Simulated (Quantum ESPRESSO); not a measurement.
# Simulated XPS, UPS and emission spectra of NbP

What would valence photoemission of NbP look like, and what sets its shape?

Calculated with Quantum ESPRESSO 7.5; DFT, PBE, plane waves, ultrasoft GBRV pseudopotentials, scalar-relativistic, in the first sound run; inputs show where later runs differ.

## 1. The structure

It takes space group I4_1md (No. 109, tetragonal). The conventional cell has a = 3.350 Å, b = 3.350 Å, c = 11.480 Å, α = 90.00°, β = 90.00°, γ = 90.00°. Nb has 6 P at 2.55 Å nearest. Nearest to P lie 6 Nb at 2.55 Å. Farther neighbours are not listed.

## 2. The base run: self-consistent run

First the self-consistent run; potential, DOS and bands follow from it in later steps.

File scf.in:

```
&control
  calculation = 'scf'
  prefix = 'pes'
  outdir = './tmp'
  pseudo_dir = './pp'
  tprnfor = .true.
  tstress = .true.
/
&system
  ibrav = 0
  nat = 4
  ntyp = 2
  ecutwfc = 40.0
  ecutrho = 200.0
  occupations = 'smearing'
  nbnd = 30
  smearing = 'fd'
  degauss = 0.00147
/
&electrons
  conv_thr = 2.4e-08
  mixing_beta = 0.5
  electron_maxstep = 120
/
ATOMIC_SPECIES
Nb 92.9064 nb_pbe_v1.uspp.F.UPF
P 30.9738 p_pbe_v1.5.uspp.F.UPF
CELL_PARAMETERS angstrom
 -1.674923254 1.674923254 5.740108176
 1.674923254 -1.674923254 5.740108176
 1.674923254 1.674923254 -5.740108176
ATOMIC_POSITIONS crystal
Nb 0.249880800 0.749880800 0.500000000
Nb 0.499880800 0.499880800 0.000000000
P 0.832747770 0.332747770 0.500000000
P 0.082747770 0.082747770 0.000000000
K_POINTS automatic
10 10 10 0 0 0
```

Launch:

```bash
> OMP_NUM_THREADS=1 mpirun -n 4 pw.x -nk 4 -in scf.in > scf.out
```

What it wrote:

```text
Program PWSCF v.7.5 starts

     This program is part of the open-source Quantum ESPRESSO suite
     for quantum simulation of materials; please cite
         "P. Giannozzi et al., J. Phys.:Condens. Matter 21 395502 (2009);
         "P. Giannozzi et al., J. Phys.:Condens. Matter 29 465901 (2017);
         "P. Giannozzi et al., J. Chem. Phys. 152 154105 (2020);
          URL
     in publications or presentations arising from this work. More details at

     Parallel version (MPI & OpenMP), running on       4 processor cores
     Number of MPI processes:                 4
     Threads/MPI process:                     1

     MPI processes distributed on     1 nodes
     320554 MiB available memory on the printing compute node when the environment starts

     Current dimensions of program PWSCF are:
     Max number of different atomic species (ntypx) = 10
     Max number of k-points (npk) =  40000
     Max angular momentum in pseudopotentials (lmaxx) =  4
     Message from routine setup:
     using ibrav=0 with symmetry is DISCOURAGED, use correct ibrav instead

     K-points division:     npool     =       4
     Subspace diagonalization in iterative solution of the eigenvalue problem:
     a serial algorithm will be used

     G-vector sticks info
     --------------------
     sticks:   dense  smooth     PW     G-vecs:    dense   smooth      PW
     Sum        1541    1233    465                20749    14839    3419

     Using Slab Decomposition

     bravais-lattice index     =            0
     lattice parameter (alat)  =      11.7345  a.u.
     unit-cell volume          =     434.6768 (a.u.)^3
     number of atoms/cell      =            4
     number of atomic types    =            2
     number of electrons       =        36.00
     number of Kohn-Sham states=           30
     kinetic-energy cutoff     =      40.0000  Ry
     charge density cutoff     =     200.0000  Ry
     scf convergence threshold =      2.4E-08
     mixing beta               =       0.5000
     number of iterations used =            8  plain     mixing
     Exchange-correlation=  SLA  PW   PBX  PBC
                           (   1   4   3   4   0   0   0)

     celldm(1)=  11.734511  celldm(2)=   0.000000  celldm(3)=   0.000000
     celldm(4)=   0.000000  celldm(5)=   0.000000  celldm(6)=   0.000000

     crystal axes: (cart. coord. in units of alat)
               a(1) = (  -0.269730   0.269730   0.924387 )
               a(2) = (   0.269730  -0.269730   0.924387 )
               a(3) = (   0.269730   0.269730  -0.924387 )

     reciprocal axes: (cart. coord. in units 2 pi/alat)
               b(1) = (  0.000000  1.853708  0.540899 )
               b(2) = (  1.853708  0.000000  0.540899 )
               b(3) = (  1.853708  1.853708  0.000000 )

     PseudoPot. # 1 for Nb read from file:
     ./pp/nb_pbe_v1.uspp.F.UPF
     Pseudo is Ultrasoft + core correction, Zval = 13.0
     Generated by new atomic code, or converted to UPF format
     Using radial grid of  887 points,  6 beta functions with:
                l(1) =   0
                l(2) =   0
                l(3) =   1
                l(4) =   1
                l(5) =   2
                l(6) =   2
     Q(r) pseudized with  6 coefficients,  rinner =    1.000   1.000   1.000
                                                       1.000   1.000

     PseudoPot. # 2 for P  read from file:
     ./pp/p_pbe_v1.5.uspp.F.UPF
     Pseudo is Ultrasoft + core correction, Zval =  5.0
     Generated by new atomic code, or converted to UPF format
     Using radial grid of  903 points,  6 beta functions with:
                l(1) =   0
                l(2) =   0
                l(3) =   1
                l(4) =   1
                l(5) =   2
                l(6) =   2
     Q(r) pseudized with  8 coefficients,  rinner =    1.300   1.300   1.300
                                                       1.300   1.300

     atomic species   valence    mass     pseudopotential
     Nb               13.00    92.90640     Nb( 1.00)
     P                 5.00    30.97380     P ( 1.00)

      8 Sym. Ops. (no inversion) found ( 4 have fractional translation)

   Cartesian axes

     site n.     atom                  positions (alat units)
         1        Nb     tau(   1) = (   0.2697297   0.0000000   0.4619732  )
         2        Nb     tau(   2) = (  -0.0000000   0.0000000   0.9241669  )
         3        P      tau(   3) = (   0.0000000   0.2697297   0.6151756  )
         4        P      tau(   4) = (   0.0000000  -0.0000000   0.1529820  )

     number of k points=   102  Fermi-Dirac smearing, width (Ry)=  0.0015

     Number of k-points >= 100: set verbosity='high' to print them.

     Dense  grid:    20749 G-vectors     FFT dimensions: (  60,  60,  54)

     Smooth grid:    14839 G-vectors     FFT dimensions: (  48,  48,  48)

     Estimated max dynamical RAM per process >      65.86 MB

     Estimated total dynamical RAM >     248.22 MB

     Check: negative core charge=   -0.000001

     Initial potential from superposition of free atoms

     starting charge      35.9942, renormalised to      36.0000
     Starting wfcs are   34 randomized atomic wfcs

     total cpu time spent up to now is        2.1 secs

     per-process dynamical memory:    55.3 Mb

     Self-consistent Calculation

     iteration #  1     ecut=    40.00 Ry     beta= 0.50
     Davidson diagonalization with overlap
     ethr =  1.00E-02,  avg # of iterations =  5.1

     total cpu time spent up to now is        7.1 secs

     total energy              =    -266.99547999 Ry
     estimated scf accuracy    <       0.60100180 Ry

     iteration #  2     ecut=    40.00 Ry     beta= 0.50
     Davidson diagonalization with overlap
     ethr =  1.67E-03,  avg # of iterations =  2.0

     total cpu time spent up to now is       11.2 secs

     total energy              =    -267.15954488 Ry
     estimated scf accuracy    <       0.22259691 Ry

     iteration #  3     ecut=    40.00 Ry     beta= 0.50
     Davidson diagonalization with overlap
     ethr =  6.18E-04,  avg # of iterations =  1.1

     total cpu time spent up to now is       14.8 secs

     total energy              =    -267.20314797 Ry
     estimated scf accuracy    <       0.00578906 Ry

     iteration #  4     ecut=    40.00 Ry     beta= 0.50
     Davidson diagonalization with overlap
     ethr =  1.61E-05,  avg # of iterations =  6.4

     total cpu time spent up to now is       19.8 secs

     total energy              =    -267.20399186 Ry
     estimated scf accuracy    <       0.00023511 Ry

     iteration #  5     ecut=    40.00 Ry     beta= 0.50
     Davidson diagonalization with overlap
     ethr =  6.53E-07,  avg # of iterations =  5.7

     total cpu time spent up to now is       26.1 secs

     total energy              =    -267.20412115 Ry
     estimated scf accuracy    <       0.00006279 Ry

     iteration #  6     ecut=    40.00 Ry     beta= 0.50
     Davidson diagonalization with overlap
     ethr =  1.74E-07,  avg # of iterations =  2.1

     total cpu time spent up to now is       30.0 secs

     total energy              =    -267.20413325 Ry
     estimated scf accuracy    <       0.00000076 Ry

     iteration #  7     ecut=    40.00 Ry     beta= 0.50
     Davidson diagonalization with overlap
     ethr =  2.12E-09,  avg # of iterations =  5.1

     total cpu time spent up to now is       36.8 secs

     End of self-consistent calculation

     Number of k-points >= 100: set verbosity='high' to print the bands.

     the Fermi energy is    14.9299 ev

!    total energy              =    -267.20413467 Ry
     estimated scf accuracy    <       0.00000002 Ry
     smearing contrib. (-TS)   =      -0.00007431 Ry
     internal energy E=F+TS    =    -267.20406036 Ry

     The total energy is F=E-TS. E is the sum of the following terms:
     one-electron contribution =     -42.25725141 Ry
     hartree contribution      =      39.33336529 Ry
     xc contribution           =     -48.93990669 Ry
     ewald contribution        =    -215.34026754 Ry

     convergence has been achieved in   7 iterations

     Forces acting on atoms (cartesian axes, Ry/au):

     atom    1 type  1   force =    -0.00000000    0.00000000    0.00045563
     atom    2 type  1   force =     0.00000000    0.00000000    0.00045563
     atom    3 type  2   force =    -0.00000000   -0.00000000   -0.00045563
     atom    4 type  2   force =    -0.00000000   -0.00000000   -0.00045563

     Total force =     0.000911     Total SCF correction =     0.000021

     Computing stress (Cartesian axis) and pressure

          total   stress  (Ry/bohr**3)                   (kbar)     P=      -13.72
  -0.00009172  -0.00000000   0.00000000          -13.49       -0.00        0.00
   0.00000000  -0.00009172   0.00000000            0.00      -13.49        0.00
  -0.00000000  -0.00000000  -0.00009642           -0.00       -0.00      -14.18

     XML data file, charge density, pseudopotentials, collected wavefunctions

     Called by init_run:

     Called by electrons:

     Called by c_bands:

     Called by *egterg:

     Called by h_psi:
                                        0.00s GPU  (     941 calls)

     General routines

     Parallel routines

=------------------------------------------------------------------------------=
   JOB DONE.
=------------------------------------------------------------------------------=
```

Run time: 39 s. Hardware: 4 MPI ranks of Arm Neoverse V2, shared host.

Numbers from this step:

```yaml
free_energy: -3635.4975 eV
fermi_energy: 14.93 eV
pressure: -1.372 GPa
```

The run ends at a pressure of -1.37 GPa, with forces up to 0.012 eV/Å.

[end of part 1 of 17]

[Logs are printed without paths, hosts, clocks, repeated set-up lines and the standing remarks that a program may print on its own settings, such as how far it seeks lower states.]

[Hosts, paths, dates, database ids (printed as entryN), source tags and the programs' standing remarks are cut or masked in the printed files.]

[Maps of the electrostatic potential energy from the unnamed code leave out the sawtooth potential of an applied field or a dipole correction, so their vacuum need not be flat; work functions include it.]

[Peak lists hold at most the 14 tallest peaks of each spectrum; further lines can be left out.]
